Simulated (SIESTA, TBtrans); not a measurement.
# Green-function transport: biphenyldithiolate between adatoms on two Pt(111) faces, 3 x 3 cell, first of a series, part 2 of 3

How does the conductance change along a series of junctions, the first being biphenyldithiolate between adatoms on two Pt(111) faces, 3 x 3 cell? The current runs along the third cell vector; the first and last atoms are layers of the leads.

SIESTA 5.4.2 and TBtrans 5.4.2; PBEsol, numerical atomic orbitals (SZP), PseudoDojo norm-conserving files converted to PSML; Green functions with half-infinite leads (the session's first sound run).

So far. Step 2 (The electrode): SIESTA lists orbital radii in bohr. The longest on the lead's atoms, 6.34 bohr, is 3.36 Å, so two such orbitals overlap up to 6.71 Å; the nearest atoms of layers two apart are 9.31 Å apart. The projectors of the pseudopotentials let the Hamiltonian reach a little farther than the overlap. Step 3 (Self-consistent junction, 0 V, case twist 0°): This run is periodic; the leads' self-energies come in only at the next step.

## Step 4: T(E) at 0 V, case twist 0°

This step: PBEsol, numerical atomic orbitals (SZP), PseudoDojo norm-conserving files converted to PSML; Hamiltonian of the periodic cell between leads' self-energies (TBtrans 5.4.2).

With the Hamiltonian fixed, the transmission follows on an energy grid along the real axis; no further self-consistency is needed.

TBT.fdf

```
TS.Voltage 0 eV
TBT.HS DEV.TSHS
%block TBT.k
  4 0 0 0.0
  0 4 0 0.0
  0 0 1 0.0
%endblock TBT.k
%block TBT.Contour.line
  from -1.02 eV to 1.02 eV
  delta 0.04 eV
  method mid-rule
%endblock TBT.Contour.line
TBT.T.Bulk true
TBT.DOS.Gf true
TBT.T.Eig 3
TBT.Elecs.Eta 0.0001 eV
%include DEV.fdf
```

Run with:

```sh
$ OMP_NUM_THREADS=1 mpirun -n 4 tbtrans TBT.fdf > s0.tbt0.out
```

The log of the run:

```text
[set-up: chosen lines alone; mixer, timer, moment and ruler lines and repeats of a warning are left out throughout]
                           *  WELCOME TO TBtrans  *
reinit: Reading from file TBT.fdf
reinit: System Label: DEV
tbt: Number of transport k-points = 10
tbt: Electronic temperature (reference)             =  300.0000 K
tbt: No applied bias
tbt:           >> Electrodes <<
tbt: >> Left
tbt:   Chemical shift                               =    0.000000 eV
tbt:   Electronic temperature                       =  300.000000 K
tbt:   Electrode self-energy imaginary Eta          =  0.1000E-03 eV
tbt: >> Right
tbt:   Chemical shift                               =    0.000000 eV
tbt:   Electronic temperature                       =  300.000000 K
tbt:   Electrode self-energy imaginary Eta          =  0.1000E-03 eV
ts:              >> TBtrans contour <<
 Left principal cell is perfect!
 Right principal cell is perfect!
Region (42): [A]-device
  [ 28 -- 69 ]
  [ 1 -- 27 ]
  [ 28 -- 34 ]
  [ 70 -- 96 ]
  [ 51 -- 69 ]
Region (4): [TRI] device region
tbt: [memory] sum of electrode and sparse: 33.597 MB
tbt: Estimated file size of DEV.TBT.nc: 2.203 MB
[...]
Currents (ensure entire Fermi function window):
Left -> Right, V [V] / I [A]:  0.00000     V /  0.00000     A
Left -> Right, V [V] / P [W]:  0.00000     V /  0.00000     W
```

Wall time 9.3 min (4 MPI ranks of Arm Neoverse V2, shared host); peak memory 0.43 GiB.

Numbers from this step:

| Item | Value |
| --- | --- |
| transmission at the Fermi level | 0.5037 |
| open channels of the lead | 16.23 |
| conductance | 0.5158 G₀ |
| thermopower | 15.71 μV/K |

One spin. Table of transmission by energy, zero at the Fermi level:

energy (eV), transmission and a bar:
```
   -1.000      0.215 ##########
   -0.960      0.269 ############
   -0.880      0.237 ###########
   -0.840      0.256 ############
   -0.800      0.403 ##################
   -0.720      0.358 ################
   -0.680      0.410 ###################
   -0.640      0.450 ####################
   -0.560      0.429 ###################
   -0.520      0.442 ####################
   -0.440      0.393 ##################
   -0.400      0.386 #################
   -0.360      0.425 ###################
   -0.280      0.546 #########################
   -0.240      0.586 ###########################
   -0.200      0.638 #############################
   -0.120      0.658 ##############################
   -0.080      0.642 #############################
   -0.040      0.556 #########################
    0.000      0.504 #######################
    0.040      0.480 ######################
    0.080      0.440 ####################
    0.120      0.382 #################
    0.200      0.288 #############
    0.240      0.292 #############
    0.280      0.222 ##########
    0.360      0.097 ####
    0.400      0.070 ###
    0.440      0.042 ##
    0.520      0.033 #
    0.560      0.027 #
    0.640      0.016 
    0.680      0.013 
    0.720      0.011 
    0.800      0.008 
    0.840      0.008 
    0.880      0.007 
    0.960      0.007 
    1.000      0.006
```

At the mean Fermi level; k in fractions of b1, b2. Transmission by k:

| k1 | k2 | weight | t |
| --- | --- | --- | --- |
| -0.25 | 6.68e-18 | 0.125 | 0.4723 |
| 0 | 0 | 0.0625 | 0.5412 |
| 0.5 | -1.34e-17 | 0.0625 | 0.3927 |
| -0.25 | 0.25 | 0.125 | 0.587 |
| 0 | 0.25 | 0.125 | 0.3341 |
| 0.25 | 0.25 | 0.125 | 0.4472 |
| 0.5 | 0.25 | 0.125 | 0.9037 |
| -0.25 | 0.5 | 0.125 | 0.4194 |
| 0 | 0.5 | 0.0625 | 0.3245 |
| 0.5 | 0.5 | 0.0625 | 0.4727 |

One spin. Open channels of the lead against energy, zero at the Fermi level:

energy (eV), open channels of the lead and a bar from the least value:
```
   -1.000       16.9 ##########################
   -0.920       15.7 ########################
   -0.800       14.6 #####################
   -0.720       13.9 ###################
   -0.600       14.6 #####################
   -0.520       13.9 ###################
   -0.440       16.9 ##########################
   -0.320       17.2 ###########################
   -0.240       17.6 ############################
   -0.160       18.5 ##############################
   -0.040       16.6 ##########################
    0.000       16.2 #########################
    0.040       13.3 ##################
    0.160       11.4 #############
    0.240        9.2 ########
    0.320        7.3 ####
    0.440        6.9 ###
    0.520        7.7 ####
    0.600        6.9 ###
    0.720        6.2 #
    0.800        5.8 
    0.920        5.8 
    1.000        5.8
```

Table of eigenchannel transmission by energy, zero at the Fermi level:

```csv
energy (eV),channel 1,channel 2
-1.000,0.215,2.4e-4
-0.960,0.269,2.2e-4
-0.880,0.237,2.0e-4
-0.840,0.256,1.9e-4
-0.800,0.402,2.2e-4
-0.720,0.358,1.0e-4
-0.680,0.410,9.4e-5
-0.640,0.450,8.7e-5
-0.560,0.429,8.0e-5
-0.520,0.442,7.4e-5
-0.440,0.393,8.2e-5
-0.400,0.386,8.7e-5
-0.360,0.425,1.0e-4
-0.280,0.546,1.1e-4
-0.240,0.586,1.1e-4
-0.200,0.638,1.1e-4
-0.120,0.658,9.8e-5
-0.080,0.642,9.9e-5
-0.040,0.556,8.3e-5
0.000,0.504,8.7e-5
0.040,0.480,9.4e-5
0.080,0.440,1.0e-4
0.120,0.382,9.7e-5
0.200,0.288,8.7e-5
0.240,0.292,9.1e-5
0.280,0.221,8.0e-5
0.360,0.0968,5.6e-5
0.400,0.0698,4.7e-5
0.440,0.0418,3.3e-5
0.520,0.0332,3.0e-5
0.560,0.0273,2.7e-5
0.640,0.0157,1.9e-5
0.680,0.0129,1.7e-5
0.720,0.0110,1.5e-5
0.800,0.00845,1.2e-5
0.840,0.00775,1.1e-5
0.880,0.00723,1.0e-5
0.960,0.00655,9.1e-6
1.000,0.00634,8.8e-6
```

The conductance is 0.516 G0. At the Fermi level one eigenchannel carries it, with T = 0.50 (means over the transverse mesh). By hand: With G0 = 2e²/h = 77.48 µS, G = 0.516 × 77.48 µS = 40.0 µS, a resistance of 25.0 kΩ a cell. Mott's formula S = −(π²k²T/3e) d ln T/dE has the factor 7.33 µV/K × eV at 300 K; T(−0.05 eV) = 0.5778 and T(+0.05 eV) = 0.4700 give a slope of -2.06 per eV and S ≈ 15.1 µV/K, against 15.7 from the full integral.

## Step 5: The junction at zero bias, case twist 30°

This step: PBEsol, numerical atomic orbitals (SZP), PseudoDojo norm-conserving files converted to PSML; periodic run of the junction (SIESTA 5.4.2).

Changed here: twist 30°.

DEV.fdf

```
SystemLabel DEV
NumberOfAtoms 96
NumberOfSpecies 4
%block ChemicalSpeciesLabel
  1 78 Pt
  2 16 S
  3 6 C
  4 1 H
%endblock ChemicalSpeciesLabel
LatticeConstant 1.0 Ang
%block LatticeVectors
  8.421642 0.000000 0.000000
  4.210821 7.293356 0.000000
  0.000000 0.000000 33.825877
%endblock LatticeVectors
AtomicCoordinatesFormat Ang
%block AtomicCoordinatesAndAtomicSpecies
  0.000000 0.000000 1.146040 1
  1.403607 2.431119 1.146040 1
  2.807214 4.862237 1.146040 1
  2.807214 0.000000 1.146040 1
  4.210821 2.431119 1.146040 1
  5.614428 4.862237 1.146040 1
  5.614428 0.000000 1.146040 1
  7.018035 2.431119 1.146040 1
  8.421642 4.862237 1.146040 1
  1.403607 0.810373 3.438121 1
  2.807214 3.241491 3.438121 1
  4.210821 5.672610 3.438121 1
  4.210821 0.810373 3.438121 1
  5.614428 3.241491 3.438121 1
  7.018035 5.672610 3.438121 1
  7.018035 0.810373 3.438121 1
  8.421642 3.241491 3.438121 1
  9.825249 5.672610 3.438121 1
  2.807214 1.620746 5.730201 1
  4.210821 4.051864 5.730201 1
  5.614428 6.482983 5.730201 1
  5.614428 1.620746 5.730201 1
  7.018035 4.051864 5.730201 1
  8.421642 6.482983 5.730201 1
  8.421642 1.620746 5.730201 1
  9.825249 4.051864 5.730201 1
  11.228856 6.482983 5.730201 1
  4.210821 2.431119 7.793074 1
  5.924938 1.848944 9.291483 2
  5.922756 1.979843 11.064935 3
[... 60 atom lines left out ...]
  5.614428 1.620746 32.679837 1
  7.018035 4.051864 32.679837 1
  8.421642 6.482983 32.679837 1
  8.421642 1.620746 32.679837 1
  9.825249 4.051864 32.679837 1
  11.228856 6.482983 32.679837 1
%endblock AtomicCoordinatesAndAtomicSpecies
XC.Functional GGA
XC.Authors PBEsol
PAO.BasisSize SZP
PAO.EnergyShift 0.01 Ry
PAO.SplitNorm 0.15
Mesh.Cutoff 300 Ry
ElectronicTemperature 300 K
Spin non-polarized
MaxSCFIterations 200
SCF.MustConverge true
SCF.DM.Tolerance 0.0001
SCF.H.Tolerance 0.001 eV
SCF.Mixer.Method Pulay
SCF.Mixer.Weight 0.05
SCF.Mixer.History 10
WriteMullikenPop 1
%block kgrid.MonkhorstPack
  4 0 0 0.0
  0 4 0 0.0
  0 0 2 0.0
%endblock kgrid.MonkhorstPack
%block TS.Elecs
  Left
  Right
%endblock TS.Elecs
%block TS.Elec.Left
  HS ELEC.TSHS
  chemical-potential Left
  semi-inf-direction -A3
  electrode-position 1
  bulk false
  Eta 0.0001 eV
  Out-of-core true
  tbt.Out-of-core false
%endblock TS.Elec.Left
%block TS.Elec.Right
  HS ELEC.TSHS
  chemical-potential Right
  semi-inf-direction +A3
  electrode-position end -1
  bulk false
  Eta 0.0001 eV
  Out-of-core true
  tbt.Out-of-core false
%endblock TS.Elec.Right
%block TS.ChemPots
  Left
  Right
%endblock TS.ChemPots
%block TS.ChemPot.Left
  mu V/2
  contour.eq
    begin
      C-Left
      T-Left
    end
%endblock TS.ChemPot.Left
%block TS.Contour.C-Left
  part circle
  from -120.0 eV + V/2 to -10 kT + V/2
  points 40
  method g-legendre
%endblock TS.Contour.C-Left
%block TS.Contour.T-Left
  part tail
  from prev to inf
  points 10
  method g-fermi
%endblock TS.Contour.T-Left
%block TS.ChemPot.Right
  mu -V/2
  contour.eq
    begin
      C-Right
      T-Right
    end
%endblock TS.ChemPot.Right
%block TS.Contour.C-Right
  part circle
  from -120.0 eV - V/2 to -10 kT - V/2
  points 40
  method g-legendre
%endblock TS.Contour.C-Right
%block TS.Contour.T-Right
  part tail
  from prev to inf
  points 10
  method g-fermi
%endblock TS.Contour.T-Right
TS.Elecs.Neglect.Principal true
TS.Contours.Eq.Pole 2.5 eV
%block TS.Contours.nEq
  neq
%endblock TS.Contours.nEq
%block TS.Contour.nEq.neq
  part line
  from -|V|/2 - 5 kT to |V|/2 + 5 kT
  delta 0.02 eV
  method mid-rule
%endblock TS.Contour.nEq.neq
SaveElectrostaticPotential true
DM.UseSaveDM true
SolutionMethod diagon
TS.HS.Save true
```

Atom lines that are left out differ too.

Run with:

```sh
$ OMP_NUM_THREADS=1 mpirun -n 4 siesta DEV.fdf > s1.scf0.out
```

The log of the run:

```text
[...]
initatomlists: Number of atoms, orbitals, and projectors:     96  1120  2540
siesta: k-grid: Number of k-points = 23
Attempting to read DM from file... Failed...
InitMesh: MESH = 80 x 80 x 360 = 2304000
[...]
iscf     Eharris(eV)        E_KS(eV)     FreeEng(eV)     dDmax    Ef(eV) dHmax(eV)
[...]
scf:   34  -265438.755189  -265438.755193  -265439.101304  0.000020 -3.720204  0.001127
   scf:   35  -265438.755175  -265438.755184  -265439.101306  0.000055 -3.720190  0.001033
   scf:   36  -265438.755162  -265438.755173  -265439.101307  0.000041 -3.720218  0.001294
   scf:   37  -265438.755163  -265438.755168  -265439.101307  0.000022 -3.720290  0.000762
[...]
SCF Convergence by DM+H criterion
max |DM_out - DM_in|         :     0.0000216900
max |H_out - H_in|      (eV) :     0.0007618047
SCF cycle converged after 37 iterations
siesta:         Total = -265438.755168
siesta:         Fermi =      -3.720290
dhscf: Vacuum level (max, mean) =    2.209381    1.742379 eV
Job completed
```

Elapsed: 25 min, on 4 MPI ranks; peak memory 1.6 GiB.

The largest force on an atom between the electrode layers is 2.6 eV/Å, so this geometry lies well off its minimum at this level.

## Step 6: T(E) at 0 V, case twist 30°

This step: PBEsol, numerical atomic orbitals (SZP), PseudoDojo norm-conserving files converted to PSML; Hamiltonian of the periodic cell between leads' self-energies (TBtrans 5.4.2).

TBT.fdf is that of step 4.

Run with:

```sh
$ OMP_NUM_THREADS=1 mpirun -n 4 tbtrans TBT.fdf > s1.tbt0.out
```

The log of the run:

```text
[set-up: chosen lines alone; mixer, timer, moment and ruler lines and repeats of a warning are left out throughout]
                           *  WELCOME TO TBtrans  *
reinit: Reading from file TBT.fdf
reinit: System Label: DEV
tbt: Number of transport k-points = 10
tbt: Electronic temperature (reference)             =  300.0000 K
tbt: No applied bias
tbt:           >> Electrodes <<
tbt: >> Left
tbt:   Chemical shift                               =    0.000000 eV
tbt:   Electronic temperature                       =  300.000000 K
[...]
tbt:   Electronic temperature                       =  300.000000 K
tbt:   Electrode self-energy imaginary Eta          =  0.1000E-03 eV
ts:              >> TBtrans contour <<
 Left principal cell is perfect!
 Right principal cell is perfect!
Region (42): [A]-device
  [ 28 -- 69 ]
  [ 1 -- 27 ]
  [ 28 -- 34 ]
  [ 70 -- 96 ]
  [ 51 -- 69 ]
Region (4): [TRI] device region
tbt: [memory] sum of electrode and sparse: 33.570 MB
tbt: Estimated file size of DEV.TBT.nc: 2.203 MB
[...]
Currents (ensure entire Fermi function window):
Left -> Right, V [V] / I [A]:  0.00000     V /  0.00000     A
Left -> Right, V [V] / P [W]:  0.00000     V /  0.00000     W
```

The job ended after 9.2 min (4 MPI ranks; peak memory 0.43 GiB).

One spin. The transmission by energy, zero at the Fermi level:

```
energy (eV)  transmission
     -1.000         0.219
     -0.960         0.290
     -0.880         0.229
     -0.840         0.260
     -0.800         0.397
     -0.720         0.467
     -0.680         0.568
     -0.640         0.611
     -0.560         0.496
     -0.520         0.456
     -0.440         0.360
     -0.400         0.356
     -0.360         0.384
     -0.280         0.439
     -0.240         0.420
     -0.200         0.407
     -0.120         0.349
     -0.080         0.346
     -0.040         0.314
      0.000         0.315
      0.040         0.313
      0.080         0.317
      0.120         0.296
      0.200         0.263
      0.240         0.288
      0.280         0.241
      0.360         0.106
      0.400        0.0735
      0.440        0.0394
      0.520        0.0309
      0.560        0.0245
      0.640        0.0136
      0.680        0.0111
      0.720       0.00946
      0.800       0.00731
      0.840       0.00669
      0.880       0.00622
      0.960       0.00556
      1.000       0.00534
```

The conductance is 0.317 G0, 0.61 times that of the case twist 0°. At the Fermi level one eigenchannel carries it, with T = 0.31 (means over the transverse mesh).

## Step 7: The junction at zero bias, case twist 60°

This step: PBEsol, numerical atomic orbitals (SZP), PseudoDojo norm-conserving files converted to PSML; periodic run of the junction (SIESTA 5.4.2).

System of this step: biphenyldithiolate between adatoms on two Pt(111) faces, 3 x 3 cell. The cell holds 96 atoms: 74 Pt, 2 S, 12 C and 8 H. Cell: a = 8.422 Å, b = 8.422 Å, c = 33.916 Å, α = 90.0°, β = 90.0°, γ = 60.0°. Regions: left electrode layer, 27 atoms (27 Pt); scattering region, 42 atoms (20 Pt, 2 S, 12 C and 8 H); right electrode layer, 27 atoms (27 Pt). The structure's axis is c.

Changed here: twist 60°.

DEV.fdf: that of step 5 with these lines changed.

```diff
@@ -13,3 +13,3 @@
   4.210821 7.293356 0.000000
-  0.000000 0.000000 33.825877
+  0.000000 0.000000 33.915519
 %endblock LatticeVectors
@@ -45,11 +45,11 @@
   4.210821 2.431119 7.793074 1
-  5.924938 1.848944 9.291483 2
-  5.922756 1.979843 11.064935 3
+  5.658442 1.464175 9.371611 2
+  5.683209 1.709861 11.132660 3
 [... 60 atom lines left out ...]
-  5.614428 1.620746 32.679837 1
-  7.018035 4.051864 32.679837 1
-  8.421642 6.482983 32.679837 1
-  8.421642 1.620746 32.679837 1
-  9.825249 4.051864 32.679837 1
-  11.228856 6.482983 32.679837 1
+  5.614428 1.620746 32.769479 1
+  7.018035 4.051864 32.769479 1
+  8.421642 6.482983 32.769479 1
+  8.421642 1.620746 32.769479 1
+  9.825249 4.051864 32.769479 1
+  11.228856 6.482983 32.769479 1
 %endblock AtomicCoordinatesAndAtomicSpecies
```

Atom lines that are left out differ too.

Run with:

```sh
$ OMP_NUM_THREADS=1 mpirun -n 4 siesta DEV.fdf > s2.scf0.out
```

The log of the run:

```text
[...]
initatomlists: Number of atoms, orbitals, and projectors:     96  1120  2540
siesta: k-grid: Number of k-points = 23
Attempting to read DM from file... Failed...
InitMesh: MESH = 80 x 80 x 360 = 2304000
[...]
iscf     Eharris(eV)        E_KS(eV)     FreeEng(eV)     dDmax    Ef(eV) dHmax(eV)
[...]
scf:   33  -265438.574810  -265438.574831  -265438.919558  0.000077 -3.733127  0.001337
   scf:   34  -265438.574825  -265438.574828  -265438.919559  0.000014 -3.733096  0.002193
   scf:   35  -265438.574818  -265438.574824  -265438.919560  0.000016 -3.733120  0.001522
   scf:   36  -265438.574826  -265438.574825  -265438.919560  0.000016 -3.733140  0.000545
[...]
SCF Convergence by DM+H criterion
max |DM_out - DM_in|         :     0.0000159731
max |H_out - H_in|      (eV) :     0.0005450525
SCF cycle converged after 36 iterations
siesta:         Total = -265438.574825
siesta:         Fermi =      -3.733140
dhscf: Vacuum level (max, mean) =    2.175355    1.729786 eV
Job completed
```

Run time: 23 min. Hardware: 4 MPI ranks; peak memory 1.6 GiB.

The largest force on an atom between the electrode layers is 2.6 eV/Å, so this geometry lies well off its minimum at this level.

## Step 8: T(E) at 0 V, case twist 60°

This step: PBEsol, numerical atomic orbitals (SZP), PseudoDojo norm-conserving files converted to PSML; Hamiltonian of the periodic cell between leads' self-energies (TBtrans 5.4.2).

TBT.fdf is that of step 6.

Run with:

```sh
$ OMP_NUM_THREADS=1 mpirun -n 4 tbtrans TBT.fdf > s2.tbt0.out
```

The log of the run:

```text
[set-up: chosen lines alone; mixer, timer, moment and ruler lines and repeats of a warning are left out throughout]
                           *  WELCOME TO TBtrans  *
reinit: Reading from file TBT.fdf
reinit: System Label: DEV
tbt: Number of transport k-points = 10
tbt: Electronic temperature (reference)             =  300.0000 K
tbt: No applied bias
tbt:           >> Electrodes <<
tbt: >> Left
tbt:   Chemical shift                               =    0.000000 eV
tbt:   Electronic temperature                       =  300.000000 K
[...]
tbt:   Electronic temperature                       =  300.000000 K
tbt:   Electrode self-energy imaginary Eta          =  0.1000E-03 eV
ts:              >> TBtrans contour <<
 Left principal cell is perfect!
 Right principal cell is perfect!
Region (42): [A]-device
  [ 28 -- 69 ]
  [ 1 -- 27 ]
  [ 28 -- 34 ]
  [ 70 -- 96 ]
  [ 51 -- 69 ]
Region (4): [TRI] device region
tbt: [memory] sum of electrode and sparse: 33.554 MB
tbt: Estimated file size of DEV.TBT.nc: 2.203 MB
[...]
Currents (ensure entire Fermi function window):
Left -> Right, V [V] / I [A]:  0.00000     V /  0.00000     A
Left -> Right, V [V] / P [W]:  0.00000     V /  0.00000     W
```

Wall time 8.4 min (4 MPI ranks); peak memory 0.44 GiB.

One spin. Transmission against energy, zero at the Fermi level:

energy (eV), transmission and a bar:
```
   -1.000      0.107 #########
   -0.960      0.139 ############
   -0.920      0.103 #########
   -0.800      0.198 #################
   -0.720      0.235 #####################
   -0.640      0.339 ##############################
   -0.600      0.289 ##########################
   -0.520      0.263 #######################
   -0.440      0.190 #################
   -0.320      0.216 ###################
   -0.240      0.183 ################
   -0.160      0.148 #############
   -0.040      0.110 ##########
    0.000      0.116 ##########
    0.040      0.117 ##########
    0.160      0.119 ##########
    0.240      0.129 ###########
    0.320      0.073 ######
    0.440      0.014 #
    0.520      0.012 #
    0.600      0.007 
    0.720      0.003 
    0.800      0.003 
    0.920      0.002 
    1.000      0.002
```

The conductance is 0.116 G0, 0.23 times that of the case twist 0°. At the Fermi level one eigenchannel carries it, with T = 0.12 (means over the transverse mesh).

(Continued in part 3 of 3.)

[Logs are printed without paths, hosts, clocks, repeated set-up lines and the standing remarks that a program may print on its own settings, such as how far it seeks lower states.]

[Hosts, paths, dates, database ids (printed as entryN), source tags and the programs' standing remarks are cut or masked in the printed files.]

[The hand estimate by Mott's formula is printed only where it lies within 25 % of the full integral.]
